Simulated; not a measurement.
# 1T-CaCl2 monolayer in a perpendicular field

Wanted: the out-of-plane response of the 1T-CaCl2 monolayer. A positive field points along +c.

Method: plane-wave DFT, PBE-D3(BJ), built-in PAW (set soft_1); PAW set soft_1.

## Step 1: The structure

The cell holds 3 atoms: 2 Cl and 1 Ca. Its edges and angles: a = 3.762 Å, b = 3.762 Å, c = 37.447 Å, α = 90.0°, β = 90.0°, γ = 120.0°. Vacuum lies along c.

## Step 2: Relaxation

The starting cell is a guess, so the in-plane lattice and the atoms are relaxed first, with the slab cut off from its images along the normal.

The input, input.yaml:

```yaml
crystal:
  lattice:
    - [3.762452, 0.0, 0.0]
    - [-1.881226, 3.2583790125, 0.0]
    - [0.0, 0.0, 37.4473141628]
  atoms:
    - { symbol: Cl, position: [0.6666666667, 0.3333333333, 0.4566415611] }
    - { symbol: Ca, position: [0.0, 0.0, 0.5] }
    - { symbol: Cl, position: [0.3333333333, 0.6666666667, 0.5433584389] }
  periodic: [true, true, false]
kpoints:
  mp_grid: { grid: [12, 12, 1] }
hamiltonian:
  xc: pbe
  dispersion: d3bj
  pseudopotentials: { kind: paw, paw: { folder: soft_1 } }
scf:
  occupations: { method: fermi_dirac, width: 0.05 }
  convergence: { dr2_threshold: 1.0e-09 }
relax:
  f_tol: 0.004
  max_steps: 90
  cell: {}
output:
  write_potential: true
  write_density: true
  volumetric_format: npy
```

On the command line:

```sh
dft run input.yaml --threads 2 --pin off --max-ram 3072MiB --backend cpu --events-out ev --progress --plain --runs-dir out
```

Numbers of over 12 decimals in the logs are rounded to 6 here.

Output:

```text
Warning: relax.cell: scf.convergence.dr2_threshold = 1e-9 eV is looser than the 1.70948613544e-10 eV advised for a relaxation that steers and ends on the stress (1e-10 eV for each atom of the cell: 3, times the square of relax.cell.stress_2d_tol = 0.05 N/m over 13.2 Å (the atoms' height at the walk's start and 5 Å past either face), 3.774e-2 GPa, over a crystal's default 0.05). What an SCF threshold leaves in a stress goes as its square root, and in the free energy as the threshold itself, and one threshold admits the most on a small cell: [figures from the program's tests cut] Set scf.convergence.dr2_threshold to 1.70948613544e-10 eV or tighter. [rest of the remark cut]
Engine: dft, aarch64-unknown-linux-gnu
Pseudopotentials: kind: paw
Pseudopotential: Cl, paw, valence charge 7, recommended cutoff 420 eV (normal), soft_1/Cl.paw
Pseudopotential: Ca, paw, valence charge 10, recommended cutoff 420 eV (normal), soft_1/Ca.paw
Functional definition: PBE
  parameter kappa = 0.804
  parameter beta = 0.066725
  exchange = pbe_x(kappa = kappa, mu = beta*pi^2/3)
  correlation = pbe_c(beta = beta)
Crystal: 3 atoms, lattice volume = 459.085 Å³
Basis set: ecut = 420 eV, 8993 PW (Γ), exchange–correlation on 54×54×512 points (8 copies of the dense FFT grid, shifted against one another)
Bands: 16, of which v1, the nominal top of the filled ones, is band 12 counted from 1 (11 counted from 0)
Symmetry: 12 space group operations
Space group: P-3m1 (ITA 164), of the structure as read, at distance tolerance 7.7e-5 Å
k-points: 19 of 144
Non-local potential: Cl, projectors of the file, l = 0: 2, l = 1: 2, l = 2: 1
Non-local potential: Ca, projectors of the file, l = 0: 3, l = 1: 2, l = 2: 2
PAW form: soft (Blöchl's): semilocal exchange-correlation on the pseudo side does not see the compensation charge
PAW one-centre angular grid: Cl, 110 points (default); XC on 64 Gauss nodes
PAW one-centre angular grid: Ca, 110 points (default); XC on 64 Gauss nodes
Initial density: superposition of atomic densities (neutral atoms: chi_scale 0, normalization atom)
Initial wavefunctions: pseudopotential atomic-orbital guess
Functional: x = pbe(κ = 0.804, μ = 0.219515), c = pbe(β = 0.066725)
SCF iter   1: F=—  HF=-3983.533278 eV  |F-HF|=—  |Δ(HF+E_count)|=         —  Δρ=1.12e-2  dr2=9.75e-1  ethr=3.10e-3  ⟨swp⟩=22.7  Hψ=4263  notcnv=0
preconditioner: auto → Resta (q_TF=auto, 1.668 Å⁻¹)  ε∞=1.4  [insulator: Δε(μ)=5.299 eV  Ē_g=11.090 eV  σ=0.050 eV  W_gap=1.00  n_scr=18 (ndim 8)  ℏωp=6.9 eV  f_vac=0.804  D(μ)=0.00/eV (n_scr^D=0)  ε∞_Penn≈1.4  vacuum switching on, ρ_ref=8.9e-3 e/Å³]
SCF iter   2: F=—  HF=-3983.277928 eV  |F-HF|=—  |Δ(HF+E_count)|=   2.55e-1  Δρ=4.29e-3  dr2=7.15e-2  ethr=3.10e-3  ⟨swp⟩=2.3  Hψ=655  notcnv=0
SCF iter   3: F=—  HF=-3983.296953 eV  |F-HF|=—  |Δ(HF+E_count)|=   1.90e-2  Δρ=1.72e-3  dr2=1.23e-2  ethr=2.98e-4  ⟨swp⟩=3.8  Hψ=639  notcnv=0
SCF iter   4: F=—  HF=-3983.305098 eV  |F-HF|=—  |Δ(HF+E_count)|=   8.15e-3  Δρ=5.36e-4  dr2=3.09e-3  ethr=5.13e-5  ⟨swp⟩=3.1  Hψ=691  notcnv=0
SCF iter   5: F=—  HF=-3983.304362 eV  |F-HF|=—  |Δ(HF+E_count)|=   7.36e-4  Δρ=1.28e-4  dr2=4.69e-5  ethr=1.29e-5  ⟨swp⟩=2.5  Hψ=535  notcnv=0
SCF iter   6: F=—  HF=-3983.304419 eV  |F-HF|=—  |Δ(HF+E_count)|=   5.73e-5  Δρ=2.22e-5  dr2=3.06e-6  ethr=1.96e-7  ⟨swp⟩=3.2  Hψ=695  notcnv=0
SCF iter   7: F=—  HF=-3983.304425 eV  |F-HF|=—  |Δ(HF+E_count)|=   5.46e-6  Δρ=5.05e-6  dr2=8.61e-8  ethr=1.27e-8  ⟨swp⟩=2.8  Hψ=634  notcnv=0
SCF iter   8: F=—  HF=-3983.304511 eV  |F-HF|=—  |Δ(HF+E_count)|=   8.57e-5  Δρ=1.38e-6  dr2=6.61e-9  ethr=3.59e-10  ⟨swp⟩=3.1  Hψ=632  notcnv=0
SCF iter   9: F=-3983.304511 eV  HF=-3983.304511 eV  |F-HF|=4.78e-10  |Δ(HF+E_count)|=   9.08e-9  Δρ=1.18e-7  dr2=4.86e-11  ethr=4.17e-12  ⟨swp⟩=12.1  Hψ=2430  notcnv=0
SCF 1 converged in 9 iterations: F = -3983.304511 eV  dr2 = 4.86e-11
  greatest PAW one-centre occupation: 0.995 electrons in one spin orbital (limit 2), on the Ca atom at site 1 (counted from 0), in its partial waves of l = 0
relax step   1: F+E_penalty+E_count = -3983.30451064 eV  Δ(F+E_penalty+E_count) = +0.000e0 eV  max|allowed force component| = 3.157e-1 eV/Å  Δτ_max = 0.0000 Å  P = +2.471 N/m  Ω = 459.085 Å³  fix = [c, alpha, beta]  reactions: c +0.000 N/m  (9 SCF iters, accepted)
Crystal: 3 atoms, lattice volume = 494.494 Å³
Basis set: ecut = 420 eV, 9785 PW (Γ), exchange–correlation on 54×54×512 points (8 copies of the dense FFT grid, shifted against one another)
Initial density: handed on by an earlier stage of this run
Initial wavefunctions: those handed on with the density
iter 1 solved again at ethr=3.65e-4 eV; its pass at ethr=3.10e-3 eV (dr2=8.75e-2 eV) is discarded
SCF iter   1: F=—  HF=-3983.460988 eV  |F-HF|=—  |Δ(HF+E_count)|=         —  Δρ=2.58e-3  dr2=8.60e-2  ethr=3.65e-4  ⟨swp⟩=2.1  Hψ=3215  notcnv=0
preconditioner: auto → Resta (q_TF=auto, 1.648 Å⁻¹)  ε∞=1.4  [insulator: Δε(μ)=5.574 eV  Ē_g=10.908 eV  σ=0.050 eV  W_gap=1.00  n_scr=18 (ndim 8)  ℏωp=6.7 eV  f_vac=0.824  D(μ)=0.00/eV (n_scr^D=0)  ε∞_Penn≈1.4  vacuum switching on, ρ_ref=8.6e-3 e/Å³]
SCF iter   2: F=—  HF=-3983.439852 eV  |F-HF|=—  |Δ(HF+E_count)|=   2.11e-2  Δρ=1.18e-3  dr2=7.48e-3  ethr=3.58e-4  ⟨swp⟩=4.1  Hψ=646  notcnv=0
SCF iter   3: F=—  HF=-3983.438001 eV  |F-HF|=—  |Δ(HF+E_count)|=   1.85e-3  Δρ=4.94e-4  dr2=1.43e-3  ethr=3.12e-5  ⟨swp⟩=3.1  Hψ=656  notcnv=0
SCF iter   4: F=—  HF=-3983.437915 eV  |F-HF|=—  |Δ(HF+E_count)|=   8.59e-5  Δρ=1.91e-4  dr2=2.45e-4  ethr=5.97e-6  ⟨swp⟩=1.8  Hψ=404  notcnv=0
SCF iter   5: F=—  HF=-3983.437912 eV  |F-HF|=—  |Δ(HF+E_count)|=   3.03e-6  Δρ=3.68e-5  dr2=4.87e-6  ethr=1.02e-6  ⟨swp⟩=2.9  Hψ=582  notcnv=0
SCF iter   6: F=—  HF=-3983.437913 eV  |F-HF|=—  |Δ(HF+E_count)|=   1.36e-6  Δρ=7.30e-6  dr2=1.63e-7  ethr=2.03e-8  ⟨swp⟩=2.7  Hψ=585  notcnv=0
SCF iter   7: F=—  HF=-3983.438008 eV  |F-HF|=—  |Δ(HF+E_count)|=   9.50e-5  Δρ=9.91e-7  dr2=4.87e-9  ethr=6.78e-10  ⟨swp⟩=3.2  Hψ=619  notcnv=0
SCF iter   8: F=-3983.438008 eV  HF=-3983.438008 eV  |F-HF|=3.65e-10  |Δ(HF+E_count)|=  5.61e-10  Δρ=3.91e-7  dr2=5.01e-10  ethr=4.17e-12  ⟨swp⟩=11.4  Hψ=2333  notcnv=0
SCF 2 converged in 8 iterations: F = -3983.438008 eV  dr2 = 5.01e-10
relax step   2: F+E_penalty+E_count = -3983.43800819 eV  Δ(F+E_penalty+E_count) = -1.335e-1 eV  max|allowed force component| = 3.212e-1 eV/Å  Δτ_max = 0.1816 Å  P = +2.275 N/m  Ω = 494.494 Å³  energy of the carried Pulay correction = -9.083e-5 eV  fix = [c, alpha, beta]  reactions: c +0.000 N/m  (8 SCF iters, accepted)
Crystal: 3 atoms, lattice volume = 513.358 Å³
Basis set: ecut = 420 eV, 10085 PW (Γ), exchange–correlation on 54×54×512 points (8 copies of the dense FFT grid, shifted against one another)
iter 1 solved again at ethr=1.79e-5 eV; its pass at ethr=3.10e-3 eV (dr2=4.29e-3 eV) is discarded
SCF iter   1: F=—  HF=-3983.486960 eV  |F-HF|=—  |Δ(HF+E_count)|=         —  Δρ=5.66e-4  dr2=4.84e-3  ethr=1.79e-5  ⟨swp⟩=3.4  Hψ=3170  notcnv=0
preconditioner: auto → Resta (q_TF=auto, 1.638 Å⁻¹)  ε∞=1.4  [insulator: Δε(μ)=5.844 eV  Ē_g=10.969 eV  σ=0.050 eV  W_gap=1.00  n_scr=18 (ndim 8)  ℏωp=6.6 eV  f_vac=0.824  D(μ)=0.00/eV (n_scr^D=0)  ε∞_Penn≈1.4  vacuum switching on, ρ_ref=8.7e-3 e/Å³]
SCF iter   2: F=—  HF=-3983.485703 eV  |F-HF|=—  |Δ(HF+E_count)|=   1.26e-3  Δρ=2.37e-4  dr2=5.01e-4  ethr=1.79e-5  ⟨swp⟩=3.1  Hψ=699  notcnv=0
SCF iter   3: F=—  HF=-3983.485672 eV  |F-HF|=—  |Δ(HF+E_count)|=   3.05e-5  Δρ=1.11e-4  dr2=8.72e-5  ethr=2.09e-6  ⟨swp⟩=3.2  Hψ=572  notcnv=0
SCF iter   4: F=—  HF=-3983.485699 eV  |F-HF|=—  |Δ(HF+E_count)|=   2.65e-5  Δρ=4.42e-5  dr2=1.56e-5  ethr=3.63e-7  ⟨swp⟩=2.9  Hψ=548  notcnv=0
SCF iter   5: F=—  HF=-3983.485703 eV  |F-HF|=—  |Δ(HF+E_count)|=   4.15e-6  Δρ=9.12e-6  dr2=4.47e-7  ethr=6.51e-8  ⟨swp⟩=2.5  Hψ=517  notcnv=0
SCF iter   6: F=—  HF=-3983.485792 eV  |F-HF|=—  |Δ(HF+E_count)|=   8.90e-5  Δρ=2.01e-6  dr2=1.88e-8  ethr=1.86e-9  ⟨swp⟩=3.2  Hψ=654  notcnv=0
SCF iter   7: F=-3983.485792 eV  HF=-3983.485792 eV  |F-HF|=1.13e-9  |Δ(HF+E_count)|=   1.92e-8  Δρ=3.19e-7  dr2=2.83e-10  ethr=4.17e-12  ⟨swp⟩=9.9  Hψ=2613  notcnv=0
SCF 3 converged in 7 iterations: F = -3983.485792 eV  dr2 = 2.83e-10
relax step   3: F+E_penalty+E_count = -3983.48579193 eV  Δ(F+E_penalty+E_count) = -4.778e-2 eV  max|allowed force component| = 1.820e-1 eV/Å  Δτ_max = 0.0132 Å  P = +1.215 N/m  Ω = 513.358 Å³  energy of the carried Pulay correction = -1.365e-4 eV  fix = [c, alpha, beta]  reactions: c +0.000 N/m  (7 SCF iters, accepted)
[...]
relax step   4: F+E_penalty+E_count = -3983.50755379 eV  Δ(F+E_penalty+E_count) = -2.176e-2 eV  max|allowed force component| = 2.544e-2 eV/Å  Δτ_max = 0.0112 Å  P = +0.135 N/m  Ω = 535.328 Å³  energy of the carried Pulay correction = -1.876e-4 eV  fix = [c, alpha, beta]  reactions: c +0.000 N/m  (7 SCF iters, accepted)
[...]
relax step   5: F+E_penalty+E_count = -3983.50785170 eV  Δ(F+E_penalty+E_count) = -2.979e-4 eV  max|allowed force component| = 2.583e-3 eV/Å  Δτ_max = 0.0019 Å  P = +0.007 N/m  Ω = 537.529 Å³  energy of the carried Pulay correction = -1.926e-4 eV  fix = [c, alpha, beta]  reactions: c +0.000 N/m  (6 SCF iters, accepted)
Basis set: ecut = 420 eV, 10469 PW (Γ), exchange–correlation on 60×60×512 points (8 copies of the dense FFT grid, shifted against one another)
Initial wavefunctions: pseudopotential atomic-orbital guess (no wavefunctions were taken with the density)
iter 1 solved again at ethr=1.37e-5 eV; its pass at ethr=3.10e-3 eV (dr2=3.28e-3 eV) is discarded
SCF iter   1: F=—  HF=-3983.507884 eV  |F-HF|=—  |Δ(HF+E_count)|=         —  Δρ=3.55e-5  dr2=5.87e-7  ethr=1.37e-5  ⟨swp⟩=3.6  Hψ=5163  notcnv=0
eigensolver tolerance schedule: the retry pair's looser diagonalisation over-reported the residual by 5594.38 of it (diagonalisation noise at an unbounded share of the residual, at the tolerance the schedule requests for it); recorded, not acted on — ethr = c·dr2/N_el stays at c = 1.0e-1
preconditioner: auto → Resta (q_TF=auto, 1.625 Å⁻¹)  ε∞=1.4  [insulator: Δε(μ)=5.795 eV  Ē_g=10.750 eV  σ=0.050 eV  W_gap=1.00  n_scr=18 (ndim 8)  ℏωp=6.4 eV  f_vac=0.824  D(μ)=0.00/eV (n_scr^D=0)  ε∞_Penn≈1.4  vacuum switching on, ρ_ref=8.4e-3 e/Å³]
SCF iter   2: F=—  HF=-3983.508091 eV  |F-HF|=—  |Δ(HF+E_count)|=   2.07e-4  Δρ=1.78e-5  dr2=1.69e-7  ethr=2.44e-9  ⟨swp⟩=4.8  Hψ=1009  notcnv=0
SCF iter   3: F=—  HF=-3983.508149 eV  |F-HF|=—  |Δ(HF+E_count)|=   5.88e-5  Δρ=3.83e-6  dr2=9.76e-8  ethr=7.06e-10  ⟨swp⟩=3.8  Hψ=715  notcnv=0
SCF iter   4: F=—  HF=-3983.508153 eV  |F-HF|=—  |Δ(HF+E_count)|=   3.74e-6  Δρ=7.34e-7  dr2=2.81e-9  ethr=4.07e-10  ⟨swp⟩=2.9  Hψ=509  notcnv=0
SCF iter   5: F=-3983.508153 eV  HF=-3983.508153 eV  |F-HF|=1.16e-8  |Δ(HF+E_count)|=   2.34e-7  Δρ=1.99e-7  dr2=7.26e-11  ethr=4.17e-12  ⟨swp⟩=18.4  Hψ=2942  notcnv=0
SCF 6 converged in 5 iterations: F = -3983.508153 eV  dr2 = 7.26e-11
relax step   6: F+E_penalty+E_count = -3983.50815343 eV  Δ(F+E_penalty+E_count) = -3.017e-4 eV  max|allowed force component| = 2.557e-3 eV/Å  Δτ_max = 0.0000 Å  P = +0.009 N/m  Ω = 537.529 Å³  fix = [c, alpha, beta]  reactions: c +0.000 N/m  stress off target by 8.71e-3 N/m on what of the cell is left free  SCF on the basis re-selected at this cell (its energy is not comparable with the rows above)  (5 SCF iters)
basis re-selected at this cell: Δ(F+E_penalty+E_count) = -3.017e-4 eV, ΔP = +0.002 N/m vs the last step (what re-selecting the basis moved, of the pressure what is left beyond the Pulay correction that the steps carried, after the strain that the cell walked since its last selection, with what the two solves' SCF thresholds leave and, on support functions, any second-order correction that the steps lacked; it is no measure of the basis error at this ecutwfc). The dense FFT grid was sized anew with the basis: this SCF ran on 30×30×256 points, the steps before it on 27×27×256, so part of this shift can come from that change (see relax.cell in the input reference). [rest of the remark cut]
WARN: The input density's exchange-correlation potential varies sharply where the density is thin. Do not read a vacuum level from v_tot or v_xc, or from such a field of the output density. On a cell that repeats whose density bears no net charge and no dipole along the vacuum's axis use v_es (v_loc + v_h of the components); under efield.dipole_correction with no amplitude use v_es + v_field, which holds any external [...]
SCF converged after 5 iterations
Free energy (F): -3983.508153 eV
Harris-Foulkes:  -3983.508153 eV  (|F-HF|=1.16e-8)
Internal energy: -3983.508153 eV  (E = F + TS)
E sigma→0 (E₀):  -3983.508153 eV
Fermi energy:    -5.282673 eV
--- Per-component energies (eV) ---
  E_band       = -446.520942
  E_kinetic    = 560.617987
  E_local      = -30215.865527  (includes V_loc(G=0)·N_el)
  E_nonlocal   = 152.447966
  E_hartree    = 14763.975650
  E_xc         = -344.303751
  E_vxc        = -393.607411  (∫ρ·V_xc dr)
  E_paw        = -2183.689856  (= ΣΔE_a)
  E_vpaw       = -78.065973  (= ΣTr[D̂ρ^β])
  E_aug_tail   = 0.000207  (compensation charges beyond the density's cutoff)
  E_ewald      = 13283.755304
  E_disp       = -0.446133  (pairwise vdW)
  E_smearing   = -0.000000  (= −TS)
  E_closure    = 0.000000  (closes the sum)
  Σ components = -3983.508153   (vs F -3983.508153, Δ=0.00e0)
--- Forces (eV/Å), atoms counted from 1 ---
  atom   1  Cl     0.00000000     0.00000000     0.00255677
  atom   2  Ca     0.00000000     0.00000000     0.00000000
  atom   3  Cl    -0.00000000    -0.00000000    -0.00255677
  max |Σ_I F_I| component: 0.00e0 eV/Å
--- 2D stress c σ (N/m, compression-positive) ---
        0.008711      -0.000000       0.000000
       -0.000000       0.008711       0.000000
        0.000000       0.000000       0.000000
  P = ½ c Tr σ = 0.0087 N/m
--- Band table (eV; the first three rows and the last of 19) ---
  k-point 0: bands = [... 8 lower, -9.0847, -8.3405, -8.3050, -8.3050, -2.0133, -1.7067, -1.7067, -1.1112]
  k-point 1: bands = [... 8 lower, -9.0774, -8.4174, -8.3370, -8.2922, -1.8757 (-1.8757°), -1.7427 (-1.7427°), -1.6309, -1.1019]
  k-point 2: bands = [... 8 lower, -9.0565, -8.6797, -8.4231, -8.2275, -1.9639, -1.4235 (-1.4235°), -1.3867, -1.0763]
  k-point 18: bands = [... 8 lower, -9.5385, -8.8546, -8.6709, -8.6709, -1.4484, -1.2522, -1.2522, -0.0321]
  ° read free of the cell's end (the report's vacuum.weakly_bound_levels)
--- Relaxed structure (5 steps of the walk, 5 accepted, 1 SCFs on fresh bases) ---
  F+E_penalty+E_count = -3983.50815343 eV   max|allowed force component| = 2.557e-3 eV/Å   (the final SCF, on the basis selected at the relaxed cell)
  cell:  # Å, volume = 537.5288 Å³
    - [4.071226, 0.0, 0]
    - [-2.035613, 3.525785, 0]
    - [0, 0, 37.4473141628]
  atoms:
    - { symbol: Cl, position: [0.666667, 0.333333, 0.462092] }
    - { symbol: Ca, position: [0, 0, 0.5] }
    - { symbol: Cl, position: [0.333333, 0.666667, 0.537908] }
```

It took 26 s on 2 threads of Arm Neoverse V1, shared host; peak memory 0.67 GiB.

Step by step:

```csv
step,energy less that of the first step (eV),largest force component (eV/Å),volume (Å³)
1,0.0000,0.3157,459.09
2,-0.1335,0.3212,494.49
3,-0.1813,0.1820,513.36
4,-0.2030,0.0254,535.33
5,-0.2033,0.0026,537.53
6*,-0.2036,0.0026,537.53
```

Relaxation steps marked * repeat the geometry before them on a plane-wave basis chosen anew for their cell, so energy and pressure can jump there.

The run keeps the 12 symmetry operations that it works with, so distortions that break them were not tested.

```csv
cell as run,before,after,change
a (Å),3.762,4.071,+8.2 %
b (Å),3.762,4.071,+8.2 %
```

The atoms that moved most (Å, along periodic axes as changes of fractional coordinates times the final cell, across vacuum about the mean position):

```csv
atom,dx,dy,dz,length
Cl1,0.000,0.000,0.204,0.204
Cl3,0.000,0.000,-0.204,0.204
```

Final coordinates:

```xyz
3
Lattice="4.0712 0.0000 0.0000 -2.0356 3.5258 0.0000 0.0000 0.0000 37.4473" Properties=species:S:1:pos:R:3
Cl    2.0356    1.1753   17.3041
Ca    0.0000    0.0000   18.7237
Cl    0.0000    2.3505   20.1432
```

Numbers from this step:

| Property | Result |
| --- | --- |
| gap on the k-mesh | 5.795 eV |

The lattice constant a goes from 3.762 to 4.071 Å.

(Continued in part 2 of 2.)

[Logs are printed without paths, hosts, clocks, repeated set-up lines and the standing remarks that a program may print on its own settings, such as how far it seeks lower states.]

[Hosts, paths, dates, database ids (printed as entryN), source tags and the programs' standing remarks are cut or masked in the printed files.]

[Maps of the electrostatic potential energy from the program leave out the sawtooth potential of an applied field or a dipole correction, so their vacuum need not be flat; planar profiles and work functions include it.]
